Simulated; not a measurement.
**SnSe2/SnSe2 (1T bilayer): band edges against the vacuum level**

Aim: where the band edges of SnSe2/SnSe2 (1T bilayer) lie below the vacuum, level by level.

Calculated with an electronic-structure code; density functionals and G0W0, plane waves, PAW, Coulomb interaction cut off across the vacuum.

## Step 1: Starting point

The cell holds 6 atoms: 2 Sn and 4 Se. Its edges and angles: a = 3.823 Å, b = 3.823 Å, c = 43.300 Å, α = 90.0°, β = 90.0°, γ = 120.0°. Regions: layer 1 (SnSe2), 3 atoms (1 Sn and 2 Se); layer 2 (SnSe2), 3 atoms (1 Sn and 2 Se). Vacuum lies along c.

Structure file:

```cif
data_structure
_symmetry_space_group_name_H-M 'P 1'
_symmetry_Int_Tables_number 1
_cell_length_a 3.8231
_cell_length_b 3.8231
_cell_length_c 43.3000
_cell_angle_alpha 90.000
_cell_angle_beta 90.000
_cell_angle_gamma 120.000
_cell_volume 548.10
loop_
_atom_site_label
_atom_site_type_symbol
_atom_site_fract_x
_atom_site_fract_y
_atom_site_fract_z
_atom_site_occupancy
Sn1 Sn 0.00000 0.00000 0.42076 1
Se2 Se 0.33333 0.66667 0.45774 1
Se3 Se 0.66667 0.33333 0.38379 1
Sn4 Sn 0.66667 0.33333 0.57924 1
Se5 Se 0.00000 0.00000 0.61621 1
Se6 Se 0.33333 0.66667 0.54226 1
```

The structure was relaxed with PBE-D3(BJ). In the band run's own cell and settings the largest force is 0.09 eV/Å. The runs that relaxed it are not among those shown. The Coulomb interaction is cut off across the vacuum.

## Step 2: PBE, 6×6×1 mesh

Levels along a band path, at the cheap level, show where the edges lie and whether the meshes to come will hold them.

This step: DFT, PBE, plane waves, PAW; PAW set soft_1.

The input, input.yaml:

```yaml
crystal:
  lattice:
    - [3.8231287535, 0.0, 0.0]
    - [-1.9115643767, 3.3109266225, 0.0]
    - [0.0, 0.0, 43.3]
  atoms:
    - { symbol: Sn, position: [0.0, 0.0, 0.4207572842] }
    - { symbol: Se, position: [0.3333333333, 0.6666666667, 0.4577396926] }
    - { symbol: Se, position: [0.6666666667, 0.3333333333, 0.383790764] }
    - { symbol: Sn, position: [0.6666666667, 0.3333333333, 0.5792427158] }
    - { symbol: Se, position: [0.0, 0.0, 0.616209236] }
    - { symbol: Se, position: [0.3333333333, 0.6666666667, 0.5422603074] }
  periodic: [true, true, false]
kpoints:
  mp_grid: { grid: [6, 6, 1] }
  band_path:
    path:
      - [0, 0, 0]
      - [0.5, 0, 0]
      - [0.3333333333333, 0.3333333333333, 0]
      - [0, 0, 0]
    npoints: 10
hamiltonian:
  xc: pbe
  pseudopotentials: { kind: paw, paw: { folder: soft_1 } }
scf:
  occupations: { method: fermi_dirac, width: 0.02 }
  n_extra_bands: 6
output:
  eigenvalues: true
  forces: true
  stress: true
  write_density: true
  write_potential: true
  elf: true
  volumetric_format: npy
```

Command:

```bash
dft run input.yaml --threads 4 --pin off --max-ram 17510MiB --backend cpu --events-out ev --progress --plain --runs-dir out
```

Numbers of over 12 decimals in the logs are rounded to 6 here.

Log:

```text
scf.n_extra_bands = 6 over 46 filled bands (N_el = 92.0): the run solves 52 bands
Engine: dft, x86_64-unknown-linux-gnu
Pseudopotentials: kind: paw
Pseudopotential: Sn, paw, valence charge 14, recommended cutoff 420 eV (normal), soft_1/Sn.paw
Pseudopotential: Se, paw, valence charge 16, recommended cutoff 420 eV (normal), soft_1/Se.paw
Functional definition: PBE
  parameter kappa = 0.804
  parameter beta = 0.066725
  exchange = pbe_x(kappa = kappa, mu = beta*pi^2/3)
  correlation = pbe_c(beta = beta)
Crystal: 6 atoms, lattice volume = 548.096 Å³
Basis set: ecut = 420 eV, 10681 PW (Γ), exchange–correlation on 54×54×600 points (8 copies of the dense FFT grid, shifted against one another)
Bands: 52, of which v1, the nominal top of the filled ones, is band 46 counted from 1 (45 counted from 0)
Symmetry: 12 space group operations
Space group: P-3m1 (ITA 164), of the structure as read, at distance tolerance 8.2e-5 Å
k-points: 7 of 36
Non-local potential: Sn, projectors of the file, l = 0: 2, l = 1: 2, l = 2: 2, l = 3: 1
Non-local potential: Se, projectors of the file, l = 0: 2, l = 1: 2, l = 2: 3, l = 3: 1
PAW form: soft (Blöchl's): semilocal exchange-correlation on the pseudo side does not see the compensation charge
PAW one-centre angular grid: Sn, 590 points (default); XC on 64 Gauss nodes
PAW one-centre angular grid: Se, 590 points (default); XC on 64 Gauss nodes
Initial density: superposition of atomic densities (neutral atoms: chi_scale 0, normalization atom)
Initial wavefunctions: pseudopotential atomic-orbital guess
Functional: x = pbe(κ = 0.804, μ = 0.219515), c = pbe(β = 0.066725)
iter 1 solved again at ethr=2.23e-3 eV; its pass at ethr=3.10e-3 eV (dr2=2.06e0 eV) is discarded
SCF iter   1: F=—  HF=-33927.456320 eV  |F-HF|=—  |Δ(HF+E_count)|=         —  Δρ=1.59e-2  dr2=2.07e0  ethr=2.23e-3  ⟨swp⟩=1.7  Hψ=2350  notcnv=0
preconditioner: auto → Resta (q_TF=auto, 2.026 Å⁻¹)  ε∞=1.6  [insulator: Δε(μ)=1.008 eV  Ē_g=14.669 eV  σ=0.020 eV  W_gap=1.00  n_scr=80 (ndim 8)  ℏωp=11.4 eV  f_vac=0.687  D(μ)=0.00/eV (n_scr^D=0)  ε∞_Penn≈1.6  vacuum switching on, ρ_ref=1.6e-2 e/Å³]
SCF iter   2: F=—  HF=-33926.930634 eV  |F-HF|=—  |Δ(HF+E_count)|=   5.26e-1  Δρ=6.96e-3  dr2=2.77e-1  ethr=2.23e-3  ⟨swp⟩=4.1  Hψ=670  notcnv=0
SCF iter   3: F=—  HF=-33926.898701 eV  |F-HF|=—  |Δ(HF+E_count)|=   3.19e-2  Δρ=3.57e-3  dr2=6.23e-2  ethr=3.01e-4  ⟨swp⟩=3.9  Hψ=649  notcnv=0  defer=10
SCF iter   4: F=—  HF=-33926.899872 eV  |F-HF|=—  |Δ(HF+E_count)|=   1.17e-3  Δρ=1.07e-3  dr2=3.73e-2  ethr=6.78e-5  ⟨swp⟩=3.7  Hψ=602  notcnv=0  defer=10
SCF iter   5: F=—  HF=-33926.901654 eV  |F-HF|=—  |Δ(HF+E_count)|=   1.78e-3  Δρ=9.28e-4  dr2=4.94e-2  ethr=4.06e-5  ⟨swp⟩=3.7  Hψ=534  notcnv=0  defer=10
SCF iter   6: F=—  HF=-33926.897707 eV  |F-HF|=—  |Δ(HF+E_count)|=   3.95e-3  Δρ=3.81e-4  dr2=6.82e-3  ethr=4.06e-5  ⟨swp⟩=3.0  Hψ=470  notcnv=0  defer=10
SCF iter   7: F=—  HF=-33926.897053 eV  |F-HF|=—  |Δ(HF+E_count)|=   6.54e-4  Δρ=1.06e-4  dr2=5.08e-4  ethr=7.42e-6  ⟨swp⟩=2.6  Hψ=543  notcnv=0  defer=10
SCF iter   8: F=—  HF=-33926.897033 eV  |F-HF|=—  |Δ(HF+E_count)|=   2.04e-5  Δρ=1.78e-5  dr2=1.62e-6  ethr=5.52e-7  ⟨swp⟩=2.7  Hψ=448  notcnv=0  defer=10
SCF iter   9: F=—  HF=-33926.896998 eV  |F-HF|=—  |Δ(HF+E_count)|=   3.45e-5  Δρ=8.69e-6  dr2=3.36e-7  ethr=1.77e-9  ⟨swp⟩=4.3  Hψ=863  notcnv=0  defer=10
SCF iter  10: F=—  HF=-33926.896999 eV  |F-HF|=—  |Δ(HF+E_count)|=   1.83e-7  Δρ=7.08e-6  dr2=5.48e-7  ethr=1.09e-10  ⟨swp⟩=23.7  Hψ=4246  notcnv=0
SCF iter  11: F=-33926.896998 eV  HF=-33926.896998 eV  |F-HF|=2.77e-8  |Δ(HF+E_count)|=   1.92e-7  Δρ=1.69e-6  dr2=2.87e-8  ethr=1.09e-10  ⟨swp⟩=10.9  Hψ=3162  notcnv=0
SCF 1 converged in 11 iterations: F = -33926.896998 eV  dr2 = 2.87e-8
[...]
NSCF: frozen V_eff on 31 k-points
SCF converged after 11 iterations
Free energy (F): -33926.896998 eV
Harris-Foulkes:  -33926.896998 eV  (|F-HF|=2.77e-8)
Internal energy: -33926.896998 eV  (E = F + TS)
E sigma→0 (E₀):  -33926.896998 eV
Fermi energy:    -5.581851 eV
--- Per-component energies (eV) ---
  E_band       = -2998.043404
  E_kinetic    = 778.865436
  E_local      = -410742.197480  (includes V_loc(G=0)·N_el)
  E_nonlocal   = -1127.300182
  E_hartree    = 205009.315140
  E_xc         = -590.347028
  E_vxc        = -519.880121  (∫ρ·V_xc dr)
  E_paw        = -17263.526159  (= ΣΔE_a)
  E_vpaw       = -1406.196627  (= ΣTr[D̂ρ^β])
  E_aug_tail   = -0.000947  (compensation charges beyond the density's cutoff)
  E_ewald      = 190008.294222
  E_smearing   = -0.000000  (= −TS)
  E_closure    = 0.000000  (closes the sum)
  Σ components = -33926.896998   (vs F -33926.896998, Δ=0.00e0)
--- Forces (eV/Å), atoms counted from 1 ---
  atom   1  Sn     0.00000000     0.00000000    -0.03707000
  atom   2  Se     0.00000000     0.00000000     0.00031780
  atom   3  Se     0.00000000    -0.00000000    -0.09066456
  atom   4  Sn    -0.00000000    -0.00000000     0.03707000
  atom   5  Se     0.00000000     0.00000000     0.09066456
  atom   6  Se    -0.00000000    -0.00000000    -0.00031780
  max |Σ_I F_I| component: 1.07e-17 eV/Å
--- 2D stress c σ (N/m, compression-positive) ---
        2.271504      -0.000000       0.000000
        0.000000       2.271504       0.000000
        0.000000       0.000000       0.000000
  P = ½ c Tr σ = 2.2715 N/m
--- Band table (eV; the first three rows and the last of 7) ---
  k-point 0: bands = [... 42 lower, -6.0586, -6.0586, -6.0090, -6.0090, -4.5687, -4.0183, -2.8716, -2.7919, ... 2 higher]
  k-point 1: bands = [... 42 lower, -7.0613, -6.5913, -6.0077, -5.9466, -3.8217, -3.5979, -2.1827, -1.9205, ... 2 higher]
  k-point 2: bands = [... 42 lower, -6.9981, -6.4507, -6.2268, -6.1555, -4.7375, -4.6190, -1.9459, -1.5799, ... 2 higher]
  k-point 6: bands = [... 42 lower, -7.1961, -6.8601, -6.8601, -6.5247, -4.1952, -4.1952, -1.0353, -0.8112, ... 2 higher]
```

Run time: 6.4 s. Hardware: 4 threads of AMD EPYC 9R14 (Zen 4), shared host; peak memory 1.3 GiB.

Numbers from this step:

```yaml
filled_bands: 46
gap: 0.7041 eV
valence_top_at: k = (0.100, 0.000, 0.000)
conduction_bottom_at: M
least_direct_gap: 1.046 eV
cell_height: 43.3 Å
thickness_between_outer_atoms: 10.06 Å
ionisation_potential_top_face: 5.936 eV
electron_affinity_top_face: 5.232 eV
```

The gap is indirect, with the least direct gap 0.34 eV higher.

Table of planar mean of the electrostatic potential energy by height above the sheet's middle:

height above the sheet's middle (Å), planar mean of the electrostatic potential energy (eV) and a bar from the least value:
```
     -9.0        0.0 ##############################
     -8.5        0.0 ##############################
     -8.0        0.0 ##############################
     -7.5        0.0 ##############################
     -7.0       -0.1 ##############################
     -6.5       -0.5 #############################
     -6.0       -2.4 #######################
     -5.5       -6.3 #############
     -5.0       -6.8 ############
     -4.5       -9.0 ######
     -4.0      -11.1 
     -3.5      -10.4 ##
     -3.0      -11.2 
     -2.5       -9.6 ####
     -2.0       -7.3 ###########
     -1.5       -6.5 #############
     -1.0       -3.7 ####################
     -0.5       -0.9 ############################
      0.0       -0.4 #############################
      0.5       -0.9 ############################
      1.0       -3.7 ####################
      1.5       -6.5 #############
      2.0       -7.3 ###########
      2.5       -9.6 ####
      3.0      -11.2 
      3.5      -10.4 ##
      4.0      -11.1 
      4.5       -9.0 ######
      5.0       -6.8 ############
      5.5       -6.3 #############
      6.0       -2.4 #######################
      6.5       -0.5 #############################
      7.0       -0.1 ##############################
      7.5        0.0 ##############################
      8.0        0.0 ##############################
      8.5        0.0 ##############################
      9.0        0.0 ##############################
```

## Step 3: HSE06, 6×6×1 mesh

HSE06 mixes in a quarter of exact exchange at short range. Exchange couples all pairs of k points, which makes a full band path dear, so levels are read on the mesh and at chosen points.

This step: DFT, HSE06, plane waves, PAW; PAW set soft_1.

Edit input.yaml of step 2 so:

```diff
@@ -17,12 +17,12 @@
     path:
-      - [0, 0, 0]
-      - [0.5, 0, 0]
-      - [0.3333333333333, 0.3333333333333, 0]
-      - [0, 0, 0]
-    npoints: 10
+      - [0.0, 0.0, 0.0]
+      - [0.5, 0.0, 0.0]
+      - [0.3333333333, 0.3333333333, 0.0]
+      - [0.1, 0.0, 0.0]
+    npoints: 1
 hamiltonian:
-  xc: pbe
+  xc: hse06
   pseudopotentials: { kind: paw, paw: { folder: soft_1 } }
 scf:
-  occupations: { method: fermi_dirac, width: 0.02 }
+  occupations: { method: fixed }
   n_extra_bands: 6
@@ -30,7 +30 @@
   eigenvalues: true
-  forces: true
-  stress: true
-  write_density: true
-  write_potential: true
-  elf: true
-  volumetric_format: npy
```

Log:

```text
[...]
davidson cushion auto → on  (no smearing: the cushion is to keep the highest requested band from converging to the state above it; pin scf.eigensolver.cushion to override)
Crystal: 6 atoms, lattice volume = 548.096 Å³
Basis set: ecut = 420 eV, 10681 PW (Γ)
Bands: 52, of which v1, the nominal top of the filled ones, is band 46 counted from 1 (45 counted from 0)
Symmetry: 12 space group operations
[...]
k-points: 7 of 36
[...]
SCF iter   8: F=-33926.902414 eV  HF=-33926.902414 eV  |F-HF|=3.77e-7  |Δ(HF+E_count)|=   3.30e-6  Δρ=3.30e-5  dr2=4.25e-6  ethr=1.14e-7  ⟨swp⟩=4.0  Hψ=1025  notcnv=0
SCF 1 stopped early in 8 iterations: F = -33926.902414 eV  dr2 = 4.25e-6
[...]
NSCF: frozen V_eff on 4 k-points
hybrid SCF converged: 2 outer / 11 inner (+8 warm-up), last move |dexx| = 3.44e-6 eV, tail = 2.32e-7 eV
Stability not checked: this state was not tested for a lower state beside it, because the functional holds exact exchange (a hybrid, or Hartree-Fock), whose exchange loop this test does not read (fock_operator; see scf.lower_state_search)
Free energy (F): -33941.130443 eV
Frozen-core exchange: fock
[...]
Internal energy: -33941.130443 eV  (E = F + TS)
E sigma→0 (E₀):  -33941.130443 eV
Fermi energy:    -6.488517 eV
[...]
--- Band table (eV; the first three rows and the last of 7) ---
  k-point 0: bands = [... 42 lower, -6.6081, -6.6081, -6.5548, -6.5548, -4.3731, -3.8021, -2.6079, -2.5225, ... 2 higher]
  k-point 1: bands = [... 42 lower, -7.7231, -7.2199, -6.5537, -6.4885, -3.6072, -3.3709, -1.8900, -1.6025, ... 2 higher]
  k-point 2: bands = [... 42 lower, -7.6658, -7.0690, -6.7950, -6.7190, -4.6067, -4.4748, -1.6379, -1.2497, ... 2 higher]
  k-point 6: bands = [... 42 lower, -7.8685, -7.5055, -7.5055, -7.1321, -4.0032, -4.0032, -0.6692, -0.4409, ... 2 higher]
  the weakly bound empty levels are not read free of the cell's end (exact_exchange)
```

Wall time 2.7 min (4 threads); peak memory 9.4 GiB; 10 min of CPU time.

This step gave:

- gap: 1.309 eV
- valence top at: k = (0.100, 0.000, 0.000)
- conduction bottom at: M
- least direct gap: 1.688 eV
- cell height: 43.3 Å
- thickness between outer atoms: 10.06 Å
- ionisation potential (top face): 6.478 eV
- electron affinity (top face): 5.168 eV
- exact-exchange fraction: 0.25

The gap stands +0.61 eV against PBE.

## Step 4: G0W0@PBE, 372 bands, 6×6×1 mesh

G0W0 replaces the xc potential by the self-energy, built once from these orbitals. Only a window of levels is corrected, while the sums run over the empty bands that the input names. This step takes PAW set soft_1 files.

This step: G0W0 on PBE, plane waves, PAW; PAW set soft_1.

Edit input.yaml of step 3 so:

```diff
@@ -15,11 +15,4 @@
   mp_grid: { grid: [6, 6, 1] }
-  band_path:
-    path:
-      - [0.0, 0.0, 0.0]
-      - [0.5, 0.0, 0.0]
-      - [0.3333333333, 0.3333333333, 0.0]
-      - [0.1, 0.0, 0.0]
-    npoints: 1
 hamiltonian:
-  xc: hse06
+  xc: pbe
   pseudopotentials: { kind: paw, paw: { folder: soft_1 } }
@@ -27,4 +20,7 @@
   occupations: { method: fixed }
-  n_extra_bands: 6
-output:
-  eigenvalues: true
+gw:
+  n_empty_bands: 326
+  ecut_chi: 41
+  qp_bands: [v2, c2]
+  qp_kpoints: band_edges
+  screening: { model: contour_deformation }
```

Log:

```text
[...]
Crystal: 6 atoms, lattice volume = 548.096 Å³
Basis set: ecut = 420 eV, 10681 PW (Γ)
Bands: 56, of which v1, the nominal top of the filled ones, is band 46 counted from 1 (45 counted from 0)
Symmetry: 12 space group operations
[...]
k-points: 7 of 36
[...]
1    48     -3.5977   -11.7876    -2.9209   -15.5113  0.7327    -2.7704    -2.7948  root
[...]
5    45     -6.6830   -16.9469     2.2553   -14.4628  0.7038    -6.9142    -6.9118  root
     5    46     -6.3307   -17.1235     2.0913   -14.8507  0.7172    -6.5134    -6.5122  root
     5    47     -4.3703   -11.3892    -2.6031   -14.7037  0.7392    -3.6413    -3.6589  root
     5    48     -4.2779   -11.4335    -2.7188   -14.8989  0.7366    -3.5107    -3.5312  root
[key lines of the parts left out:]
SCF converged after 11 iterations
Free energy (F): -33926.896973 eV
Fermi energy:    -5.946441 eV
```

Wall time 1.8 min (4 threads); peak memory 3.1 GiB; 6.5 min of CPU time.

Numbers from this step:

| Quantity | Value |
| --- | --- |
| bands summed | 372 |
| plane waves in the screening matrix | 267 |
| G0W0 gap on the mesh | 1.421 eV |
| k of the valence top | 0, 0.1667, 0 |
| k of the conduction bottom | 0, -0.5, 0 |
| starting gap on the mesh | 0.7148 eV |
| least direct G0W0 gap on the computed points | 1.801 eV |

The gap on the mesh goes from 0.71 eV to 1.42 eV, a correction of +0.71 eV. Between the two edge states, bare exchange in place of the xc potential would open the gap by 4.94 eV, and correlation takes back 4.23 eV.

## Step 5: G0W0@PBE, 854 bands, 6×6×1 mesh

Another rung: the empty bands reach about as high as the screening cutoff, so the two stay in balance.

Edit input.yaml of step 4 so:

```diff
@@ -20,5 +20,6 @@
   occupations: { method: fixed }
+  convergence: { dr2_threshold: 1.0e-10 }
 gw:
-  n_empty_bands: 326
-  ecut_chi: 41
+  n_empty_bands: 808
+  ecut_chi: 75.0
   qp_bands: [v2, c2]
```

Log:

```text
[...]
Crystal: 6 atoms, lattice volume = 548.096 Å³
Basis set: ecut = 420 eV, 10681 PW (Γ)
Bands: 56, of which v1, the nominal top of the filled ones, is band 46 counted from 1 (45 counted from 0)
Symmetry: 12 space group operations
[...]
k-points: 7 of 36
[...]
2    48     -4.6189   -10.7905    -2.9878   -14.1878  0.7421    -4.2045    -4.2093  root
[...]
5    45     -6.6830   -16.9469     2.0062   -14.4628  0.6984    -7.1725    -7.1609  root
     5    46     -6.3307   -17.1235     1.8194   -14.8507  0.7116    -6.7930    -6.7841  root
     5    47     -4.3703   -11.3892    -2.8958   -14.7037  0.7345    -3.9467    -3.9516  root
     5    48     -4.2780   -11.4335    -3.0156   -14.8989  0.7318    -3.8216    -3.8282  root
[key lines of the parts left out:]
SCF converged after 13 iterations
Free energy (F): -33926.896973 eV
Fermi energy:    -5.946477 eV
```

Elapsed: 8.8 min, on 4 threads; peak memory 8 GiB.

This step gave:

```yaml
bands_summed: 854
plane_waves_in_the_screening_matrix: 823
g0w0_gap_on_the_mesh: 1.449 eV
k_of_the_valence_top: 0, 0.1667, 0
k_of_the_conduction_bottom: 0, -0.5, 0
starting_gap_on_the_mesh: 0.7147 eV
least_direct_g0w0_gap_on_the_computed_points: 1.807 eV
```

Against the run with 6×6×1 mesh, 326 empty bands, screening to 41 eV, PAW set soft_1 files, the gap moves by +0.03 eV.

## Step 6: Edges on one scale

Energies in eV below the vacuum level of the top face. Times are wall times on 4 threads of AMD EPYC 9R14 (Zen 4), shared host, good to a factor of about two.

```tsv
level	mesh	ionisation potential	electron affinity	difference	time
PBE	6×6×1	5.94	5.23	0.70	6.4 s
HSE06	6×6×1	6.48	5.17	1.31	2.7 min
G0W0@PBE, 372 bands	6×6×1	6.05	4.63	1.42	1.8 min
G0W0@PBE, 854 bands	6×6×1	6.35	4.90	1.45	8.8 min
```

## Step 7: Summary of results

```
PBE                                           : IP 5.94 eV, EA 5.23 eV
HSE06                                         : IP 6.48 eV, EA 5.17 eV
G0W0@PBE, 854 bands (short of the band limit) : IP 6.35 eV, EA 4.90 eV
estimated G0W0 limit                          : IP 6.58 eV, EA 5.11 eV
known limits                                  : not at the basis limit; coarse mesh for a sheet; no spin-orbit coupling
```

What this shows: From 372 to 854 bands the ionisation potential grows by +0.29 eV while the gap changes by +0.03 eV. A line in one over the bands estimates limits of 6.58 eV and 5.11 eV. Absolute G0W0 levels, the valence edge above all, usually converge more slowly with bands than the gap, and all values hold for this one mesh. The mesh in the plane is coarse for a sheet; gap and any exciton binding can still move on denser ones. The many-body steps are scalar-relativistic: spin-orbit coupling is not in them.

[Paths, hosts, dates, memory and timing lines, banners, echoed tables and standing remarks are left out of the program output.]

[Logs are printed without paths, hosts, clocks, repeated set-up lines and the standing remarks that a program may print on its own settings, such as how far it seeks lower states.]

[Runs of the session that timed out or met a known fault of the program may be left out.]

[Cells called generated may have been cut or substituted from an entry of the Crystallography Open Database or the Materials Project.]

[Hosts, paths, dates, database ids (printed as entryN), source tags and the programs' standing remarks are cut or masked in the printed files.]
